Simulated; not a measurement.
**Rh(111) / 1 × (1 Pt(111), 1 Rh(111)) / Rh(111): do interface resistances add?**

Do coherent reflections add up in Rh(111) / 1 × (1 Pt(111), 1 Rh(111)) / Rh(111)?

Main program and level: unnamed code; plane-wave DFT, PBE, PAW files; ballistic transport by layer matching (Landauer), zero bias.

This is a report of a sequence of runs, with most program output left out.

### 1. Starting point

The cell holds 9 atoms: 8 Rh and 1 Pt. Cell: a = 2.689 Å, b = 2.689 Å, c = 19.974 Å, α = 90.0°, β = 90.0°, γ = 120.0°. It derives from Rh and Pt. Regions: lead, 8 atoms (8 Rh); films, 1 atom (1 Pt). The structure is stacked along c, and the current runs across the ab planes.

### 2. With 1 film

The film is laid into the lead at the lead's in-plane lattice, and the cell closes on the lead's own image. The mesh across the current, 32×32, is finer than the density's, because channels open and close sharply across the zone. Energies from -1 to 1 eV in steps of 0.036 eV cover the slope of the Fermi function at 300 K, so the program can form a conductance.

File input.yaml:

```yaml
crystal:
  lattice:
    - [2.6891977995, 0.0, 0.0]
    - [-1.3445988998, 2.3289136102, 0.0]
    - [0.0, 0.0, 19.9735653556]
  atoms:
    - { symbol: Rh, position: [0.0, 0.0, 0.0549656701] }
    - { symbol: Rh, position: [0.3333333333, 0.6666666667, 0.1648970103] }
    - { symbol: Rh, position: [0.6666666667, 0.3333333333, 0.2748283506] }
    - { symbol: Rh, position: [0.0, 0.0, 0.3847596908] }
    - { symbol: Pt, position: [0.3333333333, 0.6666666667, 0.5] }
    - { symbol: Rh, position: [0.6666666667, 0.3333333333, 0.6152403092] }
    - { symbol: Rh, position: [0.0, 0.0, 0.7251716494] }
    - { symbol: Rh, position: [0.3333333333, 0.6666666667, 0.8351029897] }
    - { symbol: Rh, position: [0.6666666667, 0.3333333333, 0.9450343299] }
kpoints:
  mp_grid: { grid: [16, 16, 2] }
hamiltonian:
  xc: pbe
scf:
  occupations: { method: fermi_dirac, width: 0.1 }
output:
  transmission: { leads: [[0, 1]], kmesh: [32, 32], e_range: [-1.0, 1.0], de: 0.036 }
  write_potential: true
  write_density: true
  volumetric_format: npy
  elf: true
```

Command:

```sh
dft run input.yaml --threads 4 --pin off --max-ram 8192MiB --backend cpu --events-out ev --progress --plain --runs-dir out
```

It took 2.1 min on 4 threads of Arm Neoverse V1, shared host; peak memory 0.82 GiB.

Numbers from this step:

| Quantity | Value |
| --- | --- |
| free energy | -63746.2760 eV |
| energy at zero smearing | -63746.0695 eV |
| Fermi energy | 22.52 eV |
| cell area | 6.263 Å² |
| step of the lead's potential | 9.3 meV |
| ballistic conductance of the lead | 2.22e15 S/m² |
| estimated errors of the lead's conductance | 0, 3, 0.3 % (band edges, k-mesh, distance from neutral) |
| lead conductance per cell | 1.797 G₀ |
| conductance of the junction | 1.67e15 S/m² |
| junction conductance per cell | 1.349 G₀ |
| estimated errors of the junction's conductance | 0.4, 0, 2.3, 2.8, 0.2 % (energy step, band edges, k-mesh, leads' steps, distance from neutral) |
| area resistance that the stack adds (contact term taken off, spin by spin) | 0.1496 fΩ m² |

Per spin. Table of transmission, zone mean by energy, zero at the Fermi level:

```csv
energy (eV),"transmission, zone mean"
-1.000,1.34
-0.964,1.35
-0.892,1.34
-0.856,1.33
-0.784,1.32
-0.748,1.31
-0.676,1.33
-0.640,1.34
-0.568,1.33
-0.532,1.33
-0.460,1.32
-0.424,1.33
-0.352,1.31
-0.316,1.32
-0.244,1.32
-0.208,1.33
-0.136,1.33
-0.100,1.33
-0.028,1.35
0.008,1.35
0.080,1.37
0.116,1.35
0.188,1.33
0.224,1.32
0.296,1.29
0.332,1.28
0.404,1.19
0.440,1.19
0.512,1.10
0.548,1.03
0.620,0.910
0.656,0.867
0.728,0.794
0.764,0.759
0.836,0.684
0.872,0.632
0.944,0.552
0.980,0.520
```

Per spin. Table of open channels, zone mean, lead by energy, zero at the Fermi level:

energy (eV), open channels, zone mean, lead and a bar from the least value:
```
   -1.000       1.80 ##########################
   -0.928       1.79 ##########################
   -0.856       1.79 ##########################
   -0.784       1.69 ########################
   -0.712       1.75 #########################
   -0.676       1.75 #########################
   -0.604       1.73 ########################
   -0.532       1.73 ########################
   -0.460       1.70 ########################
   -0.388       1.71 ########################
   -0.316       1.68 #######################
   -0.244       1.69 #######################
   -0.172       1.72 ########################
   -0.100       1.74 #########################
   -0.028       1.79 ##########################
    0.008       1.79 ##########################
    0.080       1.82 ##########################
    0.152       1.85 ###########################
    0.224       1.90 ############################
    0.296       1.96 ##############################
    0.368       1.97 ##############################
    0.440       1.98 ##############################
    0.512       1.86 ###########################
    0.584       1.62 ######################
    0.656       1.41 #################
    0.692       1.30 ###############
    0.764       1.08 ##########
    0.836       0.98 #######
    0.908       0.79 ###
    0.980       0.65
```

Transmission over k1 and k2. At 0.0080 eV from the Fermi level.

Ten even steps from '_' (0.00) to '@' (2.69), each cell a mean:
```
##%%##++**==--------------**++**@@##**::::::--------------::..==
::++##**++**==------------++++**##**++..::__..--::::::::--____--
==++==++******++==******==++******++==**==----------::--==::----
----==++**##**++++********++++****##**++--------::--------::----
--------++++********++++++++**********++------------::----::----
--------++++++********++++++++********++++++----------::==::----
--------##**++++++******++++++********++++****==----------__::--
==------++**++++++++******++++******++++++++****--------==..__--
::++++++++++++++++++++++**++++++++++++++++++++++++==++++**....::
**++++++************++++++++++++++++++++++********++##**==++**##
@@%%%%++****++************++++++##++++++********************%%@@
####****++**##++**********++++++++++++++++****************++++**
::----::++****++++++++++++++++++++++++++++++++++++++++++++++++**
==--__::==------==**++++++++++****++++++****++++++++++**==----==
----..__----------++****++++++******++++++******++++++**##------
------::------------==**++++********++++++++********++****------
------::==::::------------++++********++++++++********++==------
------::::--::::----------++********++++++++++++++********++==--
==----::==------::------==**++****##**++++******==++##****++++++
::--____--::::::::--..__--::++****++**++--======--==++**++++**++
**--__..--------------....::**##@@**==**--------------++++**%%##
@@##==..==--------------==..**%%@@##++::==--------------++::**@@
```
Columns: k1 (b1) from -0.5 to 0.469; rows upwards: k2 (b2) from -0.5 to 0.469.

Open channels over k1 and k2. At 0.0080 eV from the Fermi level.

Values, 12 rows by 16 columns, each cell a mean:
```
2.25 2.19 2.19 1.13 1.00 1.00 1.88 2.00 2.56 1.88 0.69 0.88 1.00 1.00 0.69 1.44
1.81 1.94 2.81 2.31 2.06 2.75 2.00 2.56 2.56 2.19 1.31 0.94 1.56 1.62 1.31 0.94
1.00 1.12 2.31 2.00 2.00 2.25 2.12 2.00 2.00 2.31 1.19 1.00 1.00 1.31 1.38 1.00
1.00 1.00 2.81 2.31 2.00 2.00 2.00 2.00 2.00 2.00 2.69 1.88 1.00 1.00 0.69 0.88
1.88 1.50 2.25 2.25 2.00 2.00 2.00 2.00 2.00 2.00 2.06 2.31 1.75 1.75 1.62 1.44
2.56 2.19 2.81 2.00 2.00 2.00 2.00 2.38 2.56 2.00 2.00 2.00 2.12 2.50 2.19 2.56
2.25 1.88 2.31 2.38 2.00 2.00 2.00 2.00 2.38 2.00 2.00 2.00 2.00 2.19 2.38 2.13
1.25 0.62 1.56 1.12 1.87 2.69 2.06 2.00 2.00 2.00 2.00 2.00 2.00 2.69 1.81 1.38
1.00 0.87 1.19 1.00 1.00 1.87 2.12 2.00 2.00 2.00 2.00 2.00 2.00 2.25 1.81 1.00
1.00 1.00 1.81 1.25 1.00 1.00 1.62 2.50 2.12 2.12 2.50 2.31 2.12 2.31 2.12 1.25
1.31 0.56 1.50 1.31 1.19 0.56 1.75 2.06 2.50 2.25 1.75 1.94 1.56 2.38 2.25 2.25
2.56 1.25 1.19 1.00 1.00 0.88 1.50 2.38 2.69 2.00 1.38 1.00 1.00 1.31 2.00 2.50
```
Columns: k1 (b1) from -0.5 to 0.469; rows upwards: k2 (b2) from -0.5 to 0.469.

Valence density in the ca plane at fractional y = 0.667, with atoms of Rh and Pt within 0.2 Å of it. It is the smooth field of the valence electrons, not physical close to the nuclei.

Ten steps, logarithmic in the rise over the least value, from '0' (0 e/Å³) to '9' (12 e/Å³), each cell a mean:
```
55421122111355422355421123211245532245542112
55421122111355422355421123211245532245542112
44311355421244321244311355531134431134431235
22213688631122210122212578752122210012211368
11114799852111000011113699973111100001111489
11114799852111000011113699973111100001111489
22213688741122100122212578852112210012211368
44312355421234311244311356531134421134431245
```
Columns run along c (16.0 Å, from fractional 0.04 to 0.84 of the cell), rows up along a (2.7 Å). Atoms in or near the plane, at fractional coordinates: Rh at (0.16, 0.33), Pt at (0.50, 0.33), Rh at (0.84, 0.33).

ELF in the ca plane at fractional y = 0.667, with atoms of Rh and Pt within 0.2 Å of it. It is the smooth field of the valence electrons, not physical close to the nuclei.

Ten even steps from '0' (0.19) to '9' (0.77), each cell a mean:
```
34200000000144201134200111110024311113420000
34200011000144201134200111110024311013410001
22100133100022100012101133311012200002200013
00010488511000000000001367631100000000001158
11111799830111000001111488851111000001110279
01111799830111000001111478851111000000110279
00011588611000000000011367741100000000001158
22100133200011100012101134321001100012100013
```
Columns run along c (16.0 Å, from fractional 0.04 to 0.84 of the cell), rows up along a (2.7 Å). Atoms in or near the plane, at fractional coordinates: Rh at (0.16, 0.33), Pt at (0.50, 0.33), Rh at (0.84, 0.33).

Electrostatic potential energy in the ca plane at fractional y = 0.667, with atoms of Rh and Pt within 0.2 Å of it. With pseudopotentials it is smooth inside the atoms' cores, unlike the true potential.

Ten even steps from '0' (-56 eV) to '9' (25 eV), each cell a mean:
```
66799999999866799865799999999976689976689999
66799999999865799866799999999976689986689999
77899876899977899987899976789987789987789986
99998521489999999999999731369999999999999851
99998200169999999999999500048999999999999720
99998200169999999999999500048999999999999720
99998511489999999999999631269999999999999841
77899866799988899987899875689988899987789986
```
Columns run along c (16.0 Å, from fractional 0.04 to 0.84 of the cell; values clipped at the 3rd and 97th percentile), rows up along a (2.7 Å). Atoms in or near the plane, at fractional coordinates: Rh at (0.16, 0.33), Pt at (0.50, 0.33), Rh at (0.84, 0.33).

The lead's potential steps by 9.3 meV from period to period, small in itself. The program estimates the junction's conductance to 2.3 % from the k-mesh, 0.2 % from the leads' distance from neutral and 2.8 % from their steps.

By hand: 1/G − 1/G_lead = 1/1.669 − 1/2.224 = 0.150 fΩ m² with G in 10¹⁵ S/m².

### 3. With 2 films, k-mesh 16×16×1, bilayers 2

The stack now holds 2 films; the k-mesh follows the cell, and the energies span -0.27 to 0.27 eV.

System of this step: Rh(111) / 2 × (1 Pt(111), 1 Rh(111)) / Rh(111). The cell holds 11 atoms: 9 Rh and 2 Pt. Its edges and angles: a = 2.689 Å, b = 2.689 Å, c = 24.626 Å, α = 86.9°, β = 93.1°, γ = 120.0°. It derives from Rh and Pt. Regions: lead, 8 atoms (8 Rh); films, 3 atoms (2 Pt and 1 Rh). The structure is stacked along c, and the current runs across the ab planes.

File input.yaml:

```yaml
crystal:
  lattice:
    - [2.6891977995, 0.0, 0.0]
    - [-1.3445988998, 2.3289136102, 0.0]
    - [-1.3445988998, 0.7763045367, 24.5770850498]
  atoms:
    - { symbol: Rh, position: [0.0148900273, 0.9851099727, 0.044670082] }
    - { symbol: Rh, position: [0.3780034153, 0.6219965847, 0.134010246] }
    - { symbol: Rh, position: [0.7411168033, 0.2588831967, 0.22335041] }
    - { symbol: Rh, position: [0.1042301913, 0.8957698087, 0.312690574] }
    - { symbol: Pt, position: [0.4687817623, 0.5312182377, 0.406345287] }
    - { symbol: Rh, position: [0.8333333333, 0.1666666667, 0.5] }
    - { symbol: Pt, position: [0.1978849043, 0.8021150957, 0.593654713] }
    - { symbol: Rh, position: [0.5624364753, 0.4375635247, 0.687309426] }
    - { symbol: Rh, position: [0.9255498633, 0.0744501367, 0.77664959] }
    - { symbol: Rh, position: [0.2886632513, 0.7113367487, 0.865989754] }
    - { symbol: Rh, position: [0.6517766393, 0.3482233607, 0.955329918] }
kpoints:
  mp_grid: { grid: [16, 16, 1] }
hamiltonian:
  xc: pbe
scf:
  occupations: { method: fermi_dirac, width: 0.1 }
output:
  transmission:
    leads: [[0, 1]]
    kmesh: [32, 32]
    e_range: [-0.27, 0.27]
    de: 0.036
  write_potential: true
  write_density: true
  volumetric_format: npy
```

Run time: 3.3 min. Hardware: 4 threads; peak memory 1.2 GiB; 11 min of CPU time.

Numbers from this step:

```
free energy                                                                : -82672.1619 eV
energy at zero smearing                                                    : -82671.8987 eV
Fermi energy                                                               : 22.61 eV
step of the lead's potential                                               : 9 meV
estimated errors of the lead's conductance                                 : 0, 3, 0.2 % (band edges, k-mesh, distance from neutral)
lead conductance per cell                                                  : 1.798 G₀
conductance of the junction                                                : 1.60e15 S/m²
junction conductance per cell                                              : 1.297 G₀
estimated errors of the junction's conductance                             : 0.6, 0.2, 2.2, 4.9, 0.2 % (energy step, band edges, k-mesh, leads' steps, distance from neutral)
area resistance that the stack adds (contact term taken off, spin by spin) : 0.1738 fΩ m²
```

Per spin. The transmission, zone mean by energy, zero at the Fermi level:

```csv
energy (eV),"transmission, zone mean"
-0.270,1.30
-0.234,1.32
-0.198,1.35
-0.162,1.36
-0.126,1.34
-0.090,1.32
-0.054,1.30
-0.018,1.29
0.018,1.29
0.054,1.29
0.090,1.26
0.126,1.20
0.162,1.13
0.198,1.08
0.234,1.05
0.270,1.03
```

The conductance of the junction is 1.6e15 S/m², 3.9 % under the 1.7e15 S/m² of the last finished run, no more than the error estimates, leads' steps apart, of 2.3 and 2.2 % together.

### 4. With 4 films, k-mesh 16×16×1, bilayers 4

The stack now holds 4 films; the k-mesh follows the cell, and the energies span -0.27 to 0.27 eV.

System of this step: Rh(111) / 4 × (1 Pt(111), 1 Rh(111)) / Rh(111). The cell holds 15 atoms: 11 Rh and 4 Pt. Cell: a = 2.689 Å, b = 2.689 Å, c = 33.784 Å, α = 90.0°, β = 90.0°, γ = 120.0°. It derives from Rh and Pt. Regions: lead, 8 atoms (8 Rh); films, 7 atoms (4 Pt and 3 Rh). The structure is stacked along c, and the current runs across the ab planes.

input.yaml, the sections that differ from step 3:

```yaml
crystal:
  lattice:
    - [2.6891977995, 0.0, 0.0]
    - [-1.3445988998, 2.3289136102, 0.0]
    - [0.0, 0.0, 33.7841244384]
  atoms:
    - { symbol: Rh, position: [0.0, 0.0, 0.0324963403] }
    - { symbol: Rh, position: [0.3333333333, 0.6666666667, 0.0974890209] }
    - { symbol: Rh, position: [0.6666666667, 0.3333333333, 0.1624817015] }
    - { symbol: Rh, position: [0.0, 0.0, 0.2274743821] }
    - { symbol: Pt, position: [0.3333333333, 0.6666666667, 0.2956057866] }
    - { symbol: Rh, position: [0.6666666667, 0.3333333333, 0.363737191] }
    - { symbol: Pt, position: [0.0, 0.0, 0.4318685955] }
    - { symbol: Rh, position: [0.3333333333, 0.6666666667, 0.5] }
    - { symbol: Pt, position: [0.6666666667, 0.3333333333, 0.5681314045] }
    - { symbol: Rh, position: [0.0, 0.0, 0.636262809] }
    - { symbol: Pt, position: [0.3333333333, 0.6666666667, 0.7043942134] }
    - { symbol: Rh, position: [0.6666666667, 0.3333333333, 0.7725256179] }
    - { symbol: Rh, position: [0.0, 0.0, 0.8375182985] }
    - { symbol: Rh, position: [0.3333333333, 0.6666666667, 0.9025109791] }
    - { symbol: Rh, position: [0.6666666667, 0.3333333333, 0.9675036597] }
# kpoints, hamiltonian, scf, output: as in step 3
```

It took 2.2 min on 4 threads; peak memory 1.3 GiB.

This step gave:

```yaml
free_energy: -120523.9668 eV
energy_at_zero_smearing: -120523.6040 eV
fermi_energy: 22.71 eV
step_of_the_lead_s_potential: 9.2 meV
estimated_errors_of_the_lead_s_conductance: 0, 3, 0.3 % (band edges, k-mesh, distance from neutral)
lead_conductance_per_cell: 1.797 G₀
junction_conductance_per_cell: 1.294 G₀
estimated_errors_of_the_junction_s_conductance: 0.6, 0.3, 2.1, 5.2, 0.3 % (energy step, band edges, k-mesh, leads' steps, distance from neutral)
area_resistance_that_the_stack_adds_contact_term_taken_off_spin_by_spin: 0.1747 fΩ m²
```

Per spin. Transmission, zone mean against energy, zero at the Fermi level:

```csv
energy (eV),"transmission, zone mean"
-0.270,1.24
-0.234,1.25
-0.198,1.28
-0.162,1.26
-0.126,1.29
-0.090,1.29
-0.054,1.29
-0.018,1.29
0.018,1.32
0.054,1.28
0.090,1.22
0.126,1.12
0.162,1.10
0.198,1.04
0.234,0.948
0.270,0.899
```

The conductance of the junction is 1.6e15 S/m², 0.20 % under the 1.6e15 S/m² of the last finished run, within the error estimates, leads' steps apart, of 2.2 and 2.1 %.

(Continued in part 2 of 2.)

[Logs are printed without paths, hosts, clocks, repeated set-up lines and the standing remarks that a program may print on its own settings, such as how far it seeks lower states.]

[Hosts, paths, dates, database ids (printed as entryN), source tags and the programs' standing remarks are cut or masked in the printed files.]
